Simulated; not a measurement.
# Changed inputs in constrained RPA: NbTe2 (1H sheet)

Aim: hold the target of a cRPA run on NbTe2 (1H sheet) and move one thing at a time.

Calculated with an electronic-structure code; constrained RPA on PBE, plane waves, PAW.

Report form: the programs' logs are mostly left out.

### 1. The starting structure

The cell holds 3 atoms: 1 Nb and 2 Te. Cell: a = 3.693 Å, b = 3.693 Å, c = 31.232 Å, α = 90.0°, β = 90.0°, γ = 120.0°. Vacuum lies along c.

The structure was relaxed with PBE. The structure was generated from a model, not taken from a measurement. The runs that relaxed it are not among those shown. The program's search for lower electronic states was switched off, so nothing shows that the state found is the lowest. Spin-orbit coupling is left out unless a step names it. The default PAW set here is soft_2. Its files were made with PBE. The Coulomb interaction is cut off across the vacuum.

### 2. Base: Nb d + anion p, bands v7 to c4, 6×6×1 mesh, medium accuracy

Constrained RPA screens the interaction with every transition except those inside the target bands, which a later many-body model would treat itself.

input.yaml reads:

```yaml
crystal:
  lattice:
    - [-3.19787936, 1.84629651, 0.0]
    - [0.0, -3.69259302, 0.0]
    - [0.0, 0.0, 31.23161672]
  atoms:
    - { symbol: Nb, position: [0.0, 0.0, 0.3096908754] }
    - { symbol: Te, position: [0.3333333333, 0.6666666667, 0.3686918596] }
    - { symbol: Te, position: [0.3333333333, 0.6666666667, 0.2506898912] }
  periodic: [true, true, false]
kpoints:
  mp_grid: { grid: [6, 6, 1] }
hamiltonian:
  xc: pbe
scf:
  occupations: { method: gaussian, width: 0.08 }
  n_extra_bands: 19
  max_iter: 150
  lower_state_search: "off"
output:
  crpa:
    kmesh: [6, 6, 1]
    target_bands: [v7, c4]
    projections: [{ species: Nb, l: d, shell: 4 }, { species: Te, l: p, shell: 5 }]
  local_orbitals:
    kmesh: [12, 12, 1]
    orbitals: [{ species: Nb, l: d, shell: 4 }, { species: Te, l: p, shell: 5 }]
    window: { bands: [v7, c4] }
    seedname: lo
```

Run with:

```bash
$ dft run input.yaml --threads 4 --pin off --max-ram 14745MiB --backend cpu --events-out ev --progress --plain --runs-dir out
```

Elapsed: 22 min, on 4 threads of Arm Neoverse V1, shared host; peak memory 2.5 GiB.

Numbers from this step:

```yaml
u: 5.842 eV
u_prime_inter_orbital: 5.185 eV
j: 0.3393 eV
bare_v: 12.01 eV
bare_j: 0.4497 eV
stated_bound_on_u: 0.01500 eV
u_over_bare_v: 0.4863
electrons_in_the_window: 13.00
head_of_the_constrained_inverse_dielectric_matrix: 0.7935
least_eigenvalue_of_the_projection_s_overlap: 0.6665
target_functions: 11
bands_in_the_sums: 54
r_m_s_miss_of_the_model_bands: 0.001078 eV
width_of_the_target_bands: 8.986 eV
weight_of_the_projected_orbitals_in_the_window: 0.9364
```

On the Nb d shell, screening brings the on-site interaction from 12.0 eV down to U = 5.84 eV.

### 3. Changed: 3×3×1 mesh

input.yaml, the sections that differ from step 2:

```yaml
output:
  crpa:
    kmesh: [3, 3, 1]
    target_bands: [v7, c4]
    projections: [{ species: Nb, l: d, shell: 4 }, { species: Te, l: p, shell: 5 }]
# crystal, kpoints, hamiltonian, scf: as in step 2
```

The job ended after 3 min (4 threads; peak memory 2.4 GiB; 11 min of CPU time).

This step gave:

```yaml
u: 5.685 eV
u_prime_inter_orbital: 5.026 eV
j: 0.3378 eV
bare_v: 12.09 eV
bare_j: 0.4483 eV
stated_bound_on_u: 0.01784 eV
u_over_bare_v: 0.4704
electrons_in_the_window: 13.00
head_of_the_constrained_inverse_dielectric_matrix: 0.7376
least_eigenvalue_of_the_projection_s_overlap: 0.6970
target_functions: 11
bands_in_the_sums: 54
width_of_the_target_bands: 8.986 eV
weight_of_the_projected_orbitals_in_the_window: 0.9364
```

On the Nb d shell, screening brings the on-site interaction from 12.1 eV down to U = 5.68 eV.

### 4. Changed: orbitals of another atom

Edit input.yaml of step 3 so:

```diff
@@ -21,4 +21,4 @@
   crpa:
-    kmesh: [3, 3, 1]
+    kmesh: [6, 6, 1]
     target_bands: [v7, c4]
-    projections: [{ species: Nb, l: d, shell: 4 }, { species: Te, l: p, shell: 5 }]
+    projections: [{ species: Te, l: p }]
```

Wall time 0.05 s (4 threads); peak memory 0.079 GiB.

The program refused the input before any cycle.

The program's message: “Error: invalid value for `output.crpa.projections`: 6 orbital(s) selected but the target window spans 11 band(s); name one orbital per band of it”

The fault put into this input: trial orbitals that do not match the target bands.

### 5. Changed: PBEsol

This step: constrained RPA on PBEsol, plane waves, PAW.

Edit input.yaml of step 4 so:

```diff
@@ -13,3 +13,3 @@
 hamiltonian:
-  xc: pbe
+  xc: pbesol
 scf:
@@ -23,2 +23,2 @@
     target_bands: [v7, c4]
-    projections: [{ species: Te, l: p }]
+    projections: [{ species: Nb, l: d, shell: 4 }, { species: Te, l: p, shell: 5 }]
```

Wall time 22 min (4 threads); peak memory 2.6 GiB; 87 min of CPU time.

Numbers from this step:

```
U                                                 : 5.820 eV
U prime (inter-orbital)                           : 5.165 eV
J                                                 : 0.3386 eV
bare V                                            : 11.99 eV
bare J                                            : 0.4490 eV
stated bound on U                                 : 0.01496 eV
U over bare V                                     : 0.4855
electrons in the window                           : 13
head of the constrained inverse dielectric matrix : 0.7922
least eigenvalue of the projection's overlap      : 0.6636
target functions                                  : 11
bands in the sums                                 : 54
width of the target bands                         : 9.016 eV
weight of the projected orbitals in the window    : 0.9361
```

On the Nb d shell, screening brings the on-site interaction from 12.0 eV down to U = 5.82 eV.

### 6. Changed: strain +1.5%

This step: constrained RPA on PBE, plane waves, PAW.

The cell differs from the one that the last finished run ended in (a 3.693 → 3.748 Å, b 3.693 → 3.748 Å).

Edit input.yaml of step 5 so:

```diff
@@ -2,4 +2,4 @@
   lattice:
-    - [-3.19787936, 1.84629651, 0.0]
-    - [0.0, -3.69259302, 0.0]
+    - [-3.2458475504, 1.8739909576, 0.0]
+    - [0.0, -3.7479819153, 0.0]
     - [0.0, 0.0, 31.23161672]
@@ -13,3 +13,3 @@
 hamiltonian:
-  xc: pbesol
+  xc: pbe
 scf:
@@ -24 +24,6 @@
     projections: [{ species: Nb, l: d, shell: 4 }, { species: Te, l: p, shell: 5 }]
+  local_orbitals:
+    kmesh: [12, 12, 1]
+    orbitals: [{ species: Nb, l: d, shell: 4 }, { species: Te, l: p, shell: 5 }]
+    window: { bands: [v7, c4] }
+    seedname: lo
```

Elapsed: 23 min, on 4 threads; peak memory 2.6 GiB.

Numbers from this step:

- U: 5.925 eV
- U prime (inter-orbital): 5.260 eV
- J: 0.3431 eV
- bare V: 12.09 eV
- bare J: 0.4534 eV
- stated bound on U: 0.01534 eV
- U over bare V: 0.4899
- electrons in the window: 13.00
- head of the constrained inverse dielectric matrix: 0.7970
- least eigenvalue of the projection's overlap: 0.6693
- target functions: 11
- bands in the sums: 54
- r.m.s. miss of the model bands: 8.45e-4 eV
- width of the target bands: 8.625 eV
- weight of the projected orbitals in the window: 0.9384

On the Nb d shell, screening brings the on-site interaction from 12.1 eV down to U = 5.92 eV.

### 7. Side by side

Times are wall times on 4 threads of Arm Neoverse V1, shared host, good to a factor of about two.

| run | bare V (eV) | U (eV) | J (eV) | bound on U (eV) | width (eV) | time |
| --- | --- | --- | --- | --- | --- | --- |
| target window | 12.01 | 5.842 | 0.339 | 0.0150 | 8.99 | 22 min |
| 3×3×1 mesh | 12.09 | 5.685 | 0.338 | 0.0178 | 8.99 | 3 min |
| PBEsol | 11.99 | 5.820 | 0.339 | 0.0150 | 9.02 | 22 min |
| strain +1.5% | 12.09 | 5.925 | 0.343 | 0.0153 | 8.62 | 23 min |

### 8. Results

| Property | Result |
| --- | --- |
| target window | U 5.84 eV, J 0.34 eV |
| 3×3×1 mesh | U 5.68 eV, J 0.34 eV |
| PBEsol | U 5.82 eV, J 0.34 eV |
| strain +1.5% | U 5.92 eV, J 0.34 eV |

**Reading.** 3×3×1 mesh moves U by −0.16 eV at 0.13 times the time. PBEsol moves U by −0.02 eV (within the solver's bounds, for the mean over orbitals). Strain +1.5% moves U by +0.08 eV. The printed bound covers the solver alone, not the mesh, and no denser mesh than the base was run. The parent state is non-magnetic and the interaction static (zero frequency); U depends on the window and the orbitals, so it belongs to this model alone. A window that holds the anion p bands defines a model with explicit ligands; its U belongs to that model and is not the U of DFT+U.

[Paths, hosts, dates, memory and timing lines, banners, echoed tables and standing remarks are left out of the program output.]

[Logs are printed without paths, hosts, clocks, repeated set-up lines and the standing remarks that a program may print on its own settings, such as how far it seeks lower states.]

[Runs of the session that timed out or met a known fault of the program may be left out.]

[Hosts, paths, dates, database ids (printed as entryN), source tags and the programs' standing remarks are cut or masked in the printed files.]
